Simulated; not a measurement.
**Stack of 1T-CrTe2 under 1T-PtSSe, shifted by two thirds of the diagonal in a perpendicular field**

What dipole does a perpendicular field induce in the stack of 1T-CrTe2 under 1T-PtSSe, shifted by two thirds of the diagonal? A positive field points along +c.

Main program and level: unnamed code; plane-wave DFT, PBE-D4, built-in PAW.

Report form: the programs' logs are mostly left out.

## 1. Set-up

The cell holds 6 atoms: 2 Te, 1 Cr, 1 Se, 1 Pt and 1 S. Its edges and angles: a = 3.675 Å, b = 3.675 Å, c = 47.978 Å, α = 90.0°, β = 90.0°, γ = 120.0°. Regions: layer 1: 1T-CrTe2, 3 atoms (2 Te and 1 Cr); layer 2: 1T-PtSSe, 3 atoms (1 Se, 1 Pt and 1 S). Vacuum lies along c.

## 2. Relaxation

The starting cell is a guess, so the in-plane lattice and the atoms are relaxed first, with the slab cut off from its images along the normal.

Contents of input.yaml:

```yaml
crystal:
  lattice:
    - [3.675, 0.0, 0.0]
    - [-1.8375, 3.1826433589, 0.0]
    - [0.0, 0.0, 47.977784647]
  atoms:
    - { symbol: Te, position: [0.6666666667, 0.3333333333, 0.4116488526] }
    - { symbol: Cr, position: [0.0, 0.0, 0.4445325822], spin: 3.0 }
    - { symbol: Te, position: [0.3333333333, 0.6666666667, 0.4774163119] }
    - { symbol: Se, position: [0.3333333333, 0.6666666667, 0.5441138475] }
    - { symbol: Pt, position: [0.6666666667, 0.3333333333, 0.5697086195] }
    - { symbol: S, position: [0.0, 0.0, 0.5883511474] }
  periodic: [true, true, false]
magnetization:
  spin_polarized: true
kpoints:
  mp_grid: { grid: [12, 12, 1] }
hamiltonian:
  xc: pbe
  dispersion: d4
scf:
  occupations: { method: fermi_dirac, width: 0.05 }
  convergence: { dr2_threshold: 1.0e-09 }
relax:
  f_tol: 0.004
  max_steps: 90
  cell: {}
output:
  write_potential: true
  write_density: true
  volumetric_format: npy
```

The run is started by

```console
$ dft run input.yaml --threads 4 --pin off --max-ram 12288MiB --backend cpu --events-out ev --progress --plain --runs-dir out
```

The job ended after 3.6 min (4 threads of Intel Xeon Gold 6455B (Sapphire Rapids), shared host; peak memory 1.7 GiB).

The steps of the relaxation:

```
step  energy less that of the first step (eV)  largest force component (eV/Å)  volume (Å³)
   1                                   0.0000                          3.2609       561.16
   2                                  -0.5087                          0.5985       566.12
   3                                  -0.5975                          0.2907       567.24
   4                                  -0.6359                          0.2217       564.05
   5                                  -0.6604                          0.3337       554.16
   6                                  -0.6688                          0.1242       549.43
   7                                  -0.6707                          0.0915       545.26
   8                                  -0.6712                          0.0063       545.72
   9                                  -0.6712                          0.0006       545.64
 10*                                  -0.6705                          0.0007       545.64
```

Relaxation steps marked * repeat the geometry before them on a plane-wave basis chosen anew for their cell, so energy and pressure can jump there.

Forces are held to the 6 operations that the run works with; a distortion that breaks them can't arise in this run.

```
cell as run  before  after  change
      a (Å)   3.675  3.624  -1.4 %
      b (Å)   3.675  3.624  -1.4 %
```

The atoms that moved most (Å, along periodic axes as changes of fractional coordinates times the final cell, across vacuum about the mean position):

```
atom     dx     dy      dz  length
  S6  0.000  0.000   0.656   0.656
 Te1  0.000  0.000  -0.497   0.497
 Cr2  0.000  0.000  -0.397   0.397
 Pt5  0.000  0.000   0.335   0.335
 Te3  0.000  0.000  -0.310   0.310
 Se4  0.000  0.000   0.213   0.213
```

Final coordinates:

```xyz
6
Lattice="3.6238 0.0000 0.0000 -1.8119 3.1383 0.0000 0.0000 0.0000 47.9778" Properties=species:S:1:pos:R:3
Te    1.8119    1.0461   19.2529
Cr    0.0000    0.0000   20.9304
Te    0.0000    2.0922   22.5957
Se    0.0000    2.0922   26.3182
Pt    1.8119    1.0461   27.6682
S     0.0000    0.0000   28.8842
```

Numbers from this step:

* energy at zero smearing: -36235.7656 eV
* total moment: 2.394 μB
* site moments: -0.1313, 2.596, -0.1251, -0.001551, -1.77e-4, -0.001324 μB

Site moment by atom:

```
atom  site moment (μB)
 Te1             -0.13
 Cr2              2.60
 Te3             -0.13
 Se4              0.00
 Pt5              0.00
  S6              0.00
```

The lattice constant a goes from 3.675 to 3.624 Å.

## 3. Atoms held, field 0

A sawtooth potential applies the field, turning back in the middle of the vacuum. With the dipole correction the typed value is the field outside the slab. The induced dipole is small, so the SCF threshold is tight.

The cell differs from the one that the last finished run ended in (c 47.978 → 27.631 Å).

Contents of input.yaml:

```yaml
crystal:
  lattice:
    - [3.6238402868, 0.0, 0.0]
    - [-1.8119201434, 3.1383377476, 0.0]
    - [0.0, 0.0, 27.6312921604]
  atoms:
    - { symbol: Te, position: [0.6666666667, 0.3333333333, 0.3257176663], spin: -0.13 }
    - { symbol: Cr, position: [0.0, 0.0, 0.3864275114], spin: 2.6 }
    - { symbol: Te, position: [0.3333333333, 0.6666666667, 0.4466959554], spin: -0.13 }
    - { symbol: Se, position: [0.3333333333, 0.6666666667, 0.5814177225] }
    - { symbol: Pt, position: [0.6666666667, 0.3333333333, 0.6302739722] }
    - { symbol: S, position: [0.0, 0.0, 0.6742823337] }
magnetization:
  spin_polarized: true
kpoints:
  mp_grid: { grid: [18, 18, 1] }
  band_path:
    path: [[0, 0, 0], [0.5, 0, 0], [0.33333333, 0.33333333, 0], [0, 0, 0]]
    npoints: 16
hamiltonian:
  xc: pbe
  dispersion: d4
scf:
  occupations: { method: fermi_dirac, width: 0.02585 }
  convergence: { dr2_threshold: 1.0e-10 }
efield:
  axis: 3
  dipole_correction: true
  ramp_position: 0.97
  ramp_width: 0.06
  amplitude: 0
output:
  dos: { projected: true, e_range: [-6, 5] }
  bader: true
  write_potential: true
  write_density: true
  volumetric_format: npy
  elf: true
```

Wall time 47 s (4 threads); peak memory 1.7 GiB.

This step gave:

```
energy at zero smearing        : -36235.7673 eV
total moment                   : 2.443 μB
site moments                   : -0.1260, 2.620, -0.1201, -0.001470, -9.71e-6, -0.001153 μB
work function, upper face      : 5.770 eV
work function, lower face      : 5.030 eV
dipole along the normal        : -0.04653 e·Å
step between the vacuum levels : 0.7403 eV
```

Running mean over a fixed 2.7 Å (it still follows the layers) of the planar mean; the ramp of the sawtooth is left out. Table of electron's electrostatic potential energy less the Fermi level by z:

```
z (Å)  electron's electrostatic potential energy less the Fermi level (eV)
  3.5                                                                 5.03
  4.0                                                                 5.03
  4.5                                                                 5.03
  5.0                                                                 5.02
  5.5                                                                 5.01
  6.0                                                                 4.94
  6.5                                                                 4.67
  7.0                                                                 3.69
  7.5                                                                 2.48
  8.0                                                                 1.51
  8.5                                                              -0.0930
  9.0                                                                -1.82
  9.5                                                                -3.47
 10.0                                                                -4.14
 10.5                                                                -4.92
 11.0                                                                -4.67
 11.5                                                                -4.02
 12.0                                                                -3.09
 12.5                                                                -1.32
 13.0                                                                0.347
 13.5                                                                 1.66
 14.0                                                                 1.98
 14.5                                                                 1.94
 15.0                                                                0.991
 15.5                                                                -1.03
 16.0                                                                -4.03
 16.5                                                                -6.97
 17.0                                                                -8.47
 17.5                                                                -8.91
 18.0                                                                -8.31
 18.5                                                                -5.83
 19.0                                                                -2.42
 19.5                                                                0.586
 20.0                                                                 2.94
 20.5                                                                 4.76
 21.0                                                                 5.55
 21.5                                                                 5.72
 22.0                                                                 5.76
 22.5                                                                 5.77
 23.0                                                                 5.77
 23.5                                                                 5.77
 24.0                                                                 5.77
```

The density of states has structure finer than the step of the table below, so its rows give means over 0.2 eV, whole bins alone (the curve runs from -6 to 1.99 eV). Peaks (eV: height): total -5.94: 10.2, -5.59: 13.7, -4.32: 13.4, -2.75: 12.1, -1.01: 11.0, -0.68: 11.3, -0.62: 10.4; up -5.59: 7.01, -4.32: 6.82, -2.72: 7.12, -2.00: 6.50, -1.01: 6.71, -0.68: 7.10, -0.62: 7.14; down -5.94: 5.12, -5.59: 6.71, -4.48: 5.55, -4.32: 6.56, -2.75: 5.85, -2.61: 5.39, -1.45: 5.66.

Density of states against energy, zero at the Fermi level; means over each step; values in states/eV a cell:

```
energy (eV)  total     up   down
       -5.8   2.70   1.35   1.35
       -5.6   7.45   3.74   3.71
       -5.4   3.05   1.53   1.52
       -5.2   4.05   2.24   1.81
       -5.0   3.15   1.48   1.67
       -4.8   2.14   1.21  0.927
       -4.6   3.88   2.17   1.71
       -4.4   6.16   3.09   3.07
       -4.2   5.94   2.77   3.18
       -4.0   6.87   3.76   3.11
       -3.8   5.90   2.89   3.01
       -3.6   4.61   2.18   2.43
       -3.4   2.30  0.915   1.39
       -3.2   2.41   1.50  0.913
       -3.0   4.01   2.74   1.27
       -2.8   8.84   4.43   4.41
       -2.6   6.96   3.40   3.56
       -2.4   4.80   2.55   2.24
       -2.2   5.42   3.42   2.00
       -2.0   6.73   4.04   2.69
       -1.8   5.44   2.43   3.01
       -1.6   6.75   4.05   2.70
       -1.4   7.51   3.30   4.21
       -1.2   7.27   3.47   3.80
       -1.0   6.18   3.29   2.89
       -0.8   4.82   2.45   2.37
       -0.6   6.86   3.92   2.94
       -0.4   4.47   3.33   1.14
       -0.2   3.24   2.84  0.396
        0.0   1.71   1.40  0.307
        0.2   1.09  0.843  0.243
        0.4  0.806  0.606  0.199
        0.6  0.640  0.469  0.171
        0.8   1.01  0.370  0.642
        1.0   3.05   1.31   1.74
        1.2   5.85   3.04   2.81
        1.4   4.04   1.77   2.26
        1.6   4.87   2.49   2.37
        1.8   5.91   3.26   2.65
```

Projected DOS per atom over height of the atomic layer and energy from the Fermi level. Layers: Te Cr Te Se Pt S from below.

Ten even steps from '_' (0.00 states/eV) to '@' (2.98 states/eV), each cell a mean:
```
..==..==----
..==..::::::
..--..::::::
__..________
____________
..::..______
::**::..____
::==::--::==
--**::::::--
==++==------
====::::::::
--++--::::..
::::::::##..
::::::..%%..
......__..__
::..--..**..
==..==..++::
::..::--**--
..__....::__
______--==::
______--@@==
______::##::
```
Columns: height of the atomic layer (Å) from 9 to 18.6 (not evenly spaced); rows upwards: energy from the Fermi level (eV) from -5.96 to 1.96.

Projected DOS per atom, spin up over height of the atomic layer and energy from the Fermi level. Layers: Te Cr Te Se Pt S from below.

Ten even steps from '0' (0.00 states/eV) to '9' (1.84 states/eV), each cell a mean:
```
121333
121111
111222
000000
111000
141000
292000
161313
271222
252223
252122
373121
231161
232171
111010
112050
313042
212252
001120
000232
000283
000262
```
Columns: height of the atomic layer (Å) from 9 to 18.6 (not evenly spaced); rows upwards: energy from the Fermi level (eV) from -5.96 to 1.96.

Projected DOS per atom, spin down over height of the atomic layer and energy from the Fermi level. Layers: Te Cr Te Se Pt S from below.

Ten even steps from '0' (0.00 states/eV) to '9' (1.49 states/eV), each cell a mean:
```
050433
070222
040233
020000
000000
000000
102000
202325
344323
535333
522222
313222
313271
202181
101010
313160
414162
202363
101120
000342
000394
000272
```
Columns: height of the atomic layer (Å) from 9 to 18.6 (not evenly spaced); rows upwards: energy from the Fermi level (eV) from -5.96 to 1.96.

Deep bands are left out, so band numbers here count from the lowest band kept and differ from the log's. Electronic bands along the path, in eV, zero at the Fermi level; # counts the bands kept:

```
  point  up #15  up #16  up #17  up #18  down #12  down #13  down #14  down #15
      Γ   -0.71   -0.67    1.72    1.72     -0.71     -0.71      1.34      1.34
halfway   -0.88   -0.60   -0.01    0.85     -0.95     -0.89     -0.58     -0.04
      M   -1.26   -0.60   -0.50   -0.35     -1.87     -1.60     -1.42     -0.55
halfway   -1.39   -0.64   -0.40   -0.32     -2.06     -1.70     -1.48     -1.38
      K   -1.31   -0.71   -0.32   -0.31     -1.96     -1.68     -1.33     -1.31
halfway   -0.87   -0.54   -0.02    0.27     -1.33     -1.08     -0.75     -0.49
      Γ   -0.71   -0.67    1.72    1.72     -0.71     -0.71      1.34      1.34
```

Spin density in the ca plane at fractional y = 0.000, with atoms of Cr and S within 0.2 Å of it.

Ten even steps from '0' (0.0 e/Å³) to '9' (3.1 e/Å³), each cell a mean:
```
00002662000000000000000000000000000000000000
00000110000000000000000000000000000000000000
00000000000000000000000000000000000000000000
00000000000000000000000000000000000000000000
00000000000000000000000000000000000000000000
00000000000000000000000000000000000000000000
00000000000000000000000000000000000000000000
00001331000000000000000000000000000000000000
00003893100000000000000000000000000000000000
```
Columns run along c (16.0 Å, from fractional 0.32 to 0.90 of the cell), rows up along a (3.6 Å). Atoms in or near the plane, at fractional coordinates: Cr at (0.39, 0.00), S at (0.67, 0.00).

ELF in the ca plane at fractional y = 0.000, with atoms of Cr and S within 0.2 Å of it. It is the smooth field of the valence electrons, not physical close to the nuclei.

Ten even steps from '0' (0.00) to '9' (0.91), each cell a mean:
```
00000000000000000011212699512210000000000013
00000000000000001234442244224443100001122112
00000000000000124566665211356666420024555322
00000000000000246776566422565567630046777533
00000000000001247776556423565567730147777533
00000000000000135666666322466666620035666432
00000000000000012455553222245554310012333222
00000000000000000122321477313321000000001013
00000000000000000001113899621110000000000014
```
Columns run along c (16.0 Å, from fractional 0.07 to 0.65 of the cell), rows up along a (3.6 Å). Atoms in or near the plane, at fractional coordinates: Cr at (0.39, 0.00).

Electrostatic potential energy in the ca plane at fractional y = 0.000, with atoms of Cr and S within 0.2 Å of it. With pseudopotentials it is smooth inside the atoms' cores, unlike the true potential.

Values in eV, 5 rows by 16 columns, each cell a mean:
```
-28 -18   3   5   6   5   5   2 -25 -15   7   7   7   7   7   7
 -1   0  -2   3   6   4   1  -1   0   4   7   7   7   7   7   7
  3   2  -8   2   6   2  -3  -5   2   6   7   7   7   7   7   7
 -7  -3   0   4   6   4   2   1  -5   0   7   7   7   7   7   7
-32 -22   4   6   6   6   5   2 -29 -19   6   7   7   7   7   7
```
Columns run along c (16.0 Å, from fractional 0.36 to 0.94 of the cell; values clipped at the 3rd and 97th percentile), rows up along a (3.6 Å). Atoms in or near the plane, at fractional coordinates: Cr at (0.39, 0.00), S at (0.67, 0.00).

The work function of the upper face is 5.77 eV.

## 4. Atoms held, field 0.1 V/Å

Changes to input.yaml since step 3:

```diff
@@ -28,8 +28,6 @@
   dipole_correction: true
-  ramp_position: 0.97
-  ramp_width: 0.06
-  amplitude: 0
+  ramp_position: 0.9548
+  ramp_width: 0.0785
+  amplitude: 0.1
 output:
-  dos: { projected: true, e_range: [-6, 5] }
-  bader: true
   write_potential: true
@@ -37,2 +35 @@
   volumetric_format: npy
-  elf: true
```

Run time: 39 s. Hardware: 4 threads; peak memory 1.7 GiB; 2.5 min of CPU time.

The dipole is 0.0243 e·Å, 0.0708 e·Å from its value without field.

## 5. Single point, field -0.1 V/Å

Changes to input.yaml since step 4:

```diff
@@ -30,3 +30,3 @@
   ramp_width: 0.0785
-  amplitude: 0.1
+  amplitude: -0.1
 output:
```

The job ended after 39 s (4 threads; peak memory 1.7 GiB; 2.6 min of CPU time).

The dipole is -0.117 e·Å, -0.0707 e·Å from its value without field.

## 6. Atoms held, field 0.5 V/Å

Changes to input.yaml since step 5:

```diff
@@ -28,5 +28,5 @@
   dipole_correction: true
-  ramp_position: 0.9548
-  ramp_width: 0.0785
-  amplitude: -0.1
+  ramp_position: 0.8956
+  ramp_width: 0.1968
+  amplitude: 0.5
 output:
```

The job ended after 41 s (4 threads; peak memory 1.7 GiB; 2.7 min of CPU time).

The dipole is 0.311 e·Å, 0.358 e·Å from its value without field.

## 7. Atoms held, field -0.3 V/Å

Changes to input.yaml since step 6:

```diff
@@ -28,6 +28,8 @@
   dipole_correction: true
-  ramp_position: 0.8956
-  ramp_width: 0.1968
-  amplitude: 0.5
+  ramp_position: 0.9522
+  ramp_width: 0.0837
+  amplitude: -0.3
 output:
+  dos: { projected: true, e_range: [-6, 5] }
+  bader: true
   write_potential: true
@@ -35 +37,2 @@
   volumetric_format: npy
+  elf: true
```

Wall time 50 s (4 threads); peak memory 1.7 GiB; 3.3 min of CPU time.

The dipole is -0.259 e·Å, -0.212 e·Å from its value without field.

(Part 1 of 2 ends here.)

[Logs are printed without paths, hosts, clocks, repeated set-up lines and the standing remarks that a program may print on its own settings, such as how far it seeks lower states.]

[Hosts, paths, dates, database ids (printed as entryN), source tags and the programs' standing remarks are cut or masked in the printed files.]

[Maps of the electrostatic potential energy from the program leave out the sawtooth potential of an applied field or a dipole correction, so their vacuum need not be flat; planar profiles and work functions include it.]
